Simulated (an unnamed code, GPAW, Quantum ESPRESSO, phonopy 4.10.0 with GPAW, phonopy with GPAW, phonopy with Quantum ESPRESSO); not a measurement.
# RbTaTe3 (Pm-3m): frozen phonons in the unit cell, part 2 of 2

Is this structure of RbTaTe3 (Pm-3m) stable at the zone centre, and do the programs agree?

Quantum ESPRESSO 7.5; DFT PBEsol, plane waves, GBRV ultrasoft pseudopotentials (first level; the others are named where they enter).

So far. Step 5 (From forces to phonons, Quantum ESPRESSO PBEsol (own …): The lowest optical mode at Γ lies at 10 cm⁻¹. Step 6 (Forces on displaced atoms, GPAW LDA): The largest force components lie between 0.021 and 0.20 eV/Å.

The structure was built from a prototype and need not be the compound's stable phase.

## (7) Force constants by phonopy, GPAW LDA

Level of this step: DFT LDA, scalar-relativistic, plane waves, GPAW PAW setups (phonopy 4.10.0 with GPAW).

Input file phonons.py:

```python
import numpy as np
import phonopy

ph = phonopy.load('phonopy_disp.yaml', produce_fc=False, is_nac=False)
f = np.load('forces.npy')
ph.forces = f - f.mean(axis=1, keepdims=True)
ph.produce_force_constants()
ph.symmetrize_force_constants()
ph.run_qpoints([[0, 0, 0]])
print('THz', np.round(ph.qpoints.frequencies[0], 3))
ph.set_irreps([0, 0, 0], degeneracy_tolerance=0.05)
ph.show_irreps()
```

Started as:

```
$ python phonons.py
```

The program printed:

```text
THz [0.    0.    0.    0.693 0.693 0.693 1.253 1.253 1.253 1.701 1.701 1.701
 4.901 4.901 4.901]

-------------------------------
  Irreducible representations
-------------------------------
q-point: [0. 0. 0.]
Point group: m-3m
Point group at q-point: m-3m

Original rotation matrices:

     1         2         3         4         5         6
 --------  --------  --------  --------  --------  --------
  1  0  0  -1  0  0   0 -1  0   0  1  0  -1  0  0   1  0  0
  0  1  0   0 -1  0   1  0  0  -1  0  0   0 -1  0   0  1  0
  0  0  1   0  0 -1   0  0  1   0  0 -1   0  0  1   0  0 -1

     7         8         9        10        11        12
 --------  --------  --------  --------  --------  --------
  0  1  0   0 -1  0   1  0  0  -1  0  0   0 -1  0   0  1  0
 -1  0  0   1  0  0   0 -1  0   0  1  0  -1  0  0   1  0  0
  0  0  1   0  0 -1   0  0 -1   0  0  1   0  0 -1   0  0  1

    13        14        15        16        17        18
 --------  --------  --------  --------  --------  --------
 -1  0  0   1  0  0   0  1  0   0 -1  0   0  0  1   0  0 -1
  0  1  0   0 -1  0   1  0  0  -1  0  0   1  0  0  -1  0  0
  0  0 -1   0  0  1   0  0 -1   0  0  1   0  1  0   0 -1  0

    19        20        21        22        23        24
 --------  --------  --------  --------  --------  --------
  0  0  1   0  0 -1   0  0  1   0  0 -1   0  0  1   0  0 -1
  0 -1  0   0  1  0  -1  0  0   1  0  0   0  1  0   0 -1  0
  1  0  0  -1  0  0   0 -1  0   0  1  0  -1  0  0   1  0  0

    25        26        27        28        29        30
 --------  --------  --------  --------  --------  --------
  0  0 -1   0  0  1   0  0 -1   0  0  1   0  0 -1   0  0  1
  1  0  0  -1  0  0   0 -1  0   0  1  0  -1  0  0   1  0  0
  0 -1  0   0  1  0  -1  0  0   1  0  0   0  1  0   0 -1  0

    31        32        33        34        35        36
 --------  --------  --------  --------  --------  --------
  0  0 -1   0  0  1   0  1  0   0 -1  0   1  0  0  -1  0  0
[...]
37        38        39        40        41        42
 --------  --------  --------  --------  --------  --------
[...]
43        44        45        46        47        48
 --------  --------  --------  --------  --------  --------
[...]
Transformation matrix:

 1.000  0.000  0.000
 0.000  1.000  0.000
 0.000  0.000  1.000

Rotation matrices after transformation matrix:

     E         i        C4        S4       C4^2       sgh
 --------  --------  --------  --------  --------  --------
[...]
C4        S4       C4^2       sgh       C2        sgd
 --------  --------  --------  --------  --------  --------
[...]
C4^2       sgh       C2        sgd       C3        S6
 --------  --------  --------  --------  --------  --------
[...]
C2        sgd       C3        S6        C4        S4
 --------  --------  --------  --------  --------  --------
[...]
C3        S6        C2        sgd       C3        S6
 --------  --------  --------  --------  --------  --------
[...]
C4        S4        C3        S6        C4        S4
 --------  --------  --------  --------  --------  --------
[...]
0  1  0   0 -1  0   0  0  1   0  0 -1   0  0  1   0  0 -1
  1  0  0  -1  0  0   1  0  0  -1  0  0   0 -1  0   0  1  0

    C3        S6        C2        sgd       C3        S6
 --------  --------  --------  --------  --------  --------
  0 -1  0   0  1  0  -1  0  0   1  0  0   0 -1  0   0  1  0
  0  0  1   0  0 -1   0  0  1   0  0 -1   0  0 -1   0  0  1
 -1  0  0   1  0  0   0  1  0   0 -1  0   1  0  0  -1  0  0

    C2        sgd       C3        S6        C4        S4
 --------  --------  --------  --------  --------  --------
 -1  0  0   1  0  0   0  1  0   0 -1  0   1  0  0  -1  0  0
  0  0 -1   0  0  1   0  0 -1   0  0  1   0  0 -1   0  0  1
  0 -1  0   0  1  0  -1  0  0   1  0  0   0  1  0   0 -1  0

Character table:

  1 (  -0.000): T1u
    ( 3,   0.0) ( 3, 180.0) ( 1,   0.0) ( 1, 180.0) ( 1, 180.0) ( 1,   0.0)
    ( 1,   0.0) ( 1, 180.0) ( 1, 180.0) ( 1,   0.0) ( 1, 180.0) ( 1,   0.0)
    ( 1, 180.0) ( 1,   0.0) ( 1, 180.0) ( 1,   0.0) ( 0,   0.0) ( 0,   0.0)
    ( 1, 180.0) ( 1,   0.0) ( 0,   0.0) ( 0,   0.0) ( 1,   0.0) ( 1, 180.0)
    ( 0,   0.0) ( 0,   0.0) ( 1, 180.0) ( 1,   0.0) ( 0,   0.0) ( 0,   0.0)
    ( 1,   0.0) ( 1, 180.0) ( 0,   0.0) ( 0,   0.0) ( 1,   0.0) ( 1, 180.0)
    ( 0,   0.0) ( 0,   0.0) ( 1, 180.0) ( 1,   0.0) ( 0,   0.0) ( 0,   0.0)
    ( 1, 180.0) ( 1,   0.0) ( 0,   0.0) ( 0,   0.0) ( 1,   0.0) ( 1, 180.0)

  4 (   0.693): T1u
    ( 3,   0.0) ( 3, 180.0) ( 1,   0.0) ( 1, 180.0) ( 1, 180.0) ( 1,   0.0)
    ( 1,   0.0) ( 1, 180.0) ( 1, 180.0) ( 1,   0.0) ( 1, 180.0) ( 1,   0.0)
    ( 1, 180.0) ( 1,   0.0) ( 1, 180.0) ( 1,   0.0) ( 0,   0.0) ( 0,   0.0)
    ( 1, 180.0) ( 1,   0.0) ( 0,   0.0) ( 0,   0.0) ( 1,   0.0) ( 1, 180.0)
    ( 0,   0.0) ( 0,   0.0) ( 1, 180.0) ( 1,   0.0) ( 0,   0.0) ( 0,   0.0)
    ( 1,   0.0) ( 1, 180.0) ( 0,   0.0) ( 0,   0.0) ( 1,   0.0) ( 1, 180.0)
    ( 0,   0.0) ( 0,   0.0) ( 1, 180.0) ( 1,   0.0) ( 0,   0.0) ( 0,   0.0)
    ( 1, 180.0) ( 1,   0.0) ( 0,   0.0) ( 0,   0.0) ( 1,   0.0) ( 1, 180.0)

  7 (   1.253): T2u
[...]
10 (   1.701): T1u
[...]
13 (   4.901): T1u
    ( 3,   0.0) ( 3, 180.0) ( 1,   0.0) ( 1, 180.0) ( 1, 180.0) ( 1,   0.0)
    ( 1,   0.0) ( 1, 180.0) ( 1, 180.0) ( 1,   0.0) ( 1, 180.0) ( 1,   0.0)
    ( 1, 180.0) ( 1,   0.0) ( 1, 180.0) ( 1,   0.0) ( 0,   0.0) ( 0,   0.0)
    ( 1, 180.0) ( 1,   0.0) ( 0,   0.0) ( 0,   0.0) ( 1,   0.0) ( 1, 180.0)
    ( 0,   0.0) ( 0,   0.0) ( 1, 180.0) ( 1,   0.0) ( 0,   0.0) ( 0,   0.0)
    ( 1,   0.0) ( 1, 180.0) ( 0,   0.0) ( 0,   0.0) ( 1,   0.0) ( 1, 180.0)
    ( 0,   0.0) ( 0,   0.0) ( 1, 180.0) ( 1,   0.0) ( 0,   0.0) ( 0,   0.0)
    ( 1, 180.0) ( 1,   0.0) ( 0,   0.0) ( 0,   0.0) ( 1,   0.0) ( 1, 180.0)
```

Numbers from this step:

```yaml
highest_optical_zone_centre_mode_no_lo_to_term: 163.5 cm⁻¹
lowest_optical_zone_centre_mode: 23.1 cm⁻¹
```

No LO-TO term; unit eigenvectors of the mass-weighted matrix. The modes at Γ (shares of kinetic energy by element, %):

```csv
mode,frequency (cm⁻¹),symmetry,Rb %,Ta %,Te %
1,0.0,T1u,13,28,59
2,0.0,T1u,13,28,59
3,0.0,T1u,13,28,59
4,23.1,T1u,20,51,29
5,23.1,T1u,20,51,29
6,23.1,T1u,20,51,29
7,41.8,T2u,0,0,100
8,41.8,T2u,0,0,100
9,41.8,T2u,0,0,100
10,56.8,T1u,67,3,30
11,56.8,T1u,67,3,30
12,56.8,T1u,67,3,30
13,163.5,T1u,0,18,82
14,163.5,T1u,0,18,82
15,163.5,T1u,0,18,82
```

Displacements in mode 4 (23.1 cm⁻¹), the largest set to 1:
```
Rb1  0.00  0.09 -0.91
Ta2  0.00 -0.10  1.00
Te3  0.00  0.06  0.35
Te4  0.00 -0.03 -0.58
Te5  0.00  0.06 -0.58
```

Displacements in mode 9 (41.8 cm⁻¹), the largest set to 1:
```
Rb1  0.00  0.00  0.00
Ta2  0.00  0.00  0.00
Te3  1.00  0.10  0.00
Te4 -1.00  0.00 -0.27
Te5  0.00 -0.10  0.27
```

The highest optical mode goes from 175 cm⁻¹ in the first level to 163 cm⁻¹ in the same cell, which was relaxed with PBEsol and not with LDA.

## (8) The two compared: Quantum ESPRESSO PBEsol GBRV ultrasoft 40 (own cell) and GPAW LDA 500

Both runs label their modes, so like is set beside like.

Numbers from this step:

```
root-mean-square difference : 9.11 cm⁻¹
largest difference          : 13.05 cm⁻¹
```

Optical modes, paired by symmetry label. Frequencies side by side, by row:

```csv
q (reciprocal lattice),mode,Quantum ESPRESSO PBEsol GBRV ultrasoft 40 (own cell) (cm⁻¹),GPAW LDA 500 (cm⁻¹)
0 0 0,4,10.05,23.1
0 0 0,5,10.05,23.1
0 0 0,6,10.05,23.1
0 0 0,7,37.2,41.8
0 0 0,8,37.2,41.8
0 0 0,9,37.2,41.8
0 0 0,10,59.87,56.75
0 0 0,11,59.87,56.75
0 0 0,12,59.87,56.75
0 0 0,13,174.9,163.5
0 0 0,14,174.9,163.5
0 0 0,15,174.9,163.5
```

The largest difference on the solved modes is 13.1 cm⁻¹, 7.5 % of the first level's highest frequency, on a mode that goes from 10 to 23 cm⁻¹.

## (9) Displaced cells, GPAW LDA dzp

Atomic orbitals (dzp) on a grid make a smaller and less complete basis than plane waves.

This step: DFT LDA, scalar-relativistic, numerical atomic orbitals (dzp), GPAW PAW setups (GPAW 26.7.0).

Input file forces.py:

```python
import os
import numpy as np
from ase.io import read, write
from gpaw import GPAW, FermiDirac
from glob import glob
from ase.parallel import parprint, world

def calculator(label):
    return GPAW(mode='lcao', basis='dzp', h=0.14, xc='LDA', kpts={'size': (8, 8, 8), 'gamma': True},
                occupations=FermiDirac(0.1), convergence={'density': 1e-7}, maxiter=200, txt=label + '.txt')

forces = []
for name in sorted(glob('POSCAR-*')):
    atoms = read(name, format='vasp')
    atoms.calc = calculator(name.replace('POSCAR', 'disp'))
    forces.append(atoms.get_forces())
    parprint(name, 'energy', round(atoms.get_potential_energy(), 6), 'eV  largest force', round(float(abs(forces[-1]).max()), 5), 'eV/A', flush=True)
if world.rank == 0:
    np.save('forces.npy', np.array(forces))
```

Input file POSCAR:

```
Rb Ta Te
 1.0000000000000000
     5.4703128000000003    0.0000000000000000    0.0000000000000000
     0.0000000000000000    5.4703128000000003    0.0000000000000000
     0.0000000000000000    0.0000000000000000    5.4703128000000003
 Rb  Ta  Te 
   1   1   3
Direct
  0.0000000000000000  0.0000000000000000  0.0000000000000000
  0.5000000000000000  0.5000000000000000  0.5000000000000000
  0.5000000000000000  0.5000000000000000  0.0000000000000000
  0.5000000000000000  0.0000000000000000  0.5000000000000000
  0.0000000000000000  0.5000000000000000  0.5000000000000000
```

Input file displace.py:

```python
import phonopy
from phonopy.interface.calculator import read_crystal_structure, write_supercells_with_displacements

cell, info = read_crystal_structure('POSCAR', interface_mode='vasp')
ph = phonopy.Phonopy(cell, supercell_matrix=[1, 1, 1], primitive_matrix='P')
ph.generate_displacements(distance=0.03)
write_supercells_with_displacements('vasp', ph.supercell, ph.supercells_with_displacements)
ph.save('phonopy_disp.yaml')
print(len(ph.supercells_with_displacements), 'displaced supercells of', len(ph.supercell), 'atoms')
```

Started as:

```
$ python displace.py
$ mpirun -n 4 gpaw python forces.py
```

The program printed:

```text
POSCAR-001 energy -23.95251 eV  largest force 0.0257 eV/A
POSCAR-002 energy -23.951173 eV  largest force 0.19463 eV/A
```

The run was cut off at its time limit.

The time allotted to this level ran out, so this level gives no phonons.

## (10) All levels side by side

Results are set side by side.

Optical modes at the zone centre, no LO-TO term. Levels:

```csv
level,volume (Å³/atom),highest (cm⁻¹),median (cm⁻¹),lowest optical (cm⁻¹),imaginary modes
Quantum ESPRESSO PBEsol GBRV ultrasoft 40 (own cell),32.74,174.9,48.5,10.1,0
GPAW LDA 500,32.74,163.5,49.3,23.1,0
```

The highest mode spans 163.5 to 174.9 cm⁻¹ over the rows.

## (11) Summary of results

```
space group after relaxation                                                          : Pm-3m
highest and lowest optical mode, Quantum ESPRESSO PBEsol GBRV ultrasoft 40 (own cell) : 175 and 10 cm⁻¹
highest and lowest optical mode, GPAW LDA 500                                         : 164 and 23 cm⁻¹
highest optical zone-centre mode (no LO-TO term) (first level)                        : 174.9 cm⁻¹
```

In words: With Quantum ESPRESSO PBEsol the optical modes of RbTaTe3 at the zone centre run from 10 to 175 cm⁻¹, so it is stable at Γ. In the first level's cell, GPAW LDA 500 misses Quantum ESPRESSO PBEsol GBRV ultrasoft 40 by 5.2 % of its highest frequency (root mean square). The levels ran on unlike k meshes (6×6×6 and 8×8×8), which enters the differences in a metal. No phonons were obtained from GPAW LDA dzp. No row of the table has an imaginary mode at the zone centre; other wavevectors were not solved. These are harmonic frequencies at zero temperature: anharmonic shifts and linewidths and thermal expansion are left out. Spin-orbit coupling is left out, which can matter for the heavy elements here. In a metal the frequencies hang on the k mesh and the smearing, most of all near Kohn anomalies. The unnamed code's run uses PAW files made for PBE under another functional. The structure is a hypothetical one, built on a prototype. The electrons are smeared by 0.1 eV in the forces, which acts like an electron temperature; in a metal or semimetal, modes can move by several per cent with it and with the k mesh.

[Host names and launcher messages were left out of these logs when they were recorded.]

[Logs are printed without paths, hosts, clocks, repeated set-up lines and the standing remarks that a program may print on its own settings, such as how far it seeks lower states.]

[Hosts, paths, dates, database ids (printed as entryN), source tags and the programs' standing remarks are cut or masked in the printed files.]
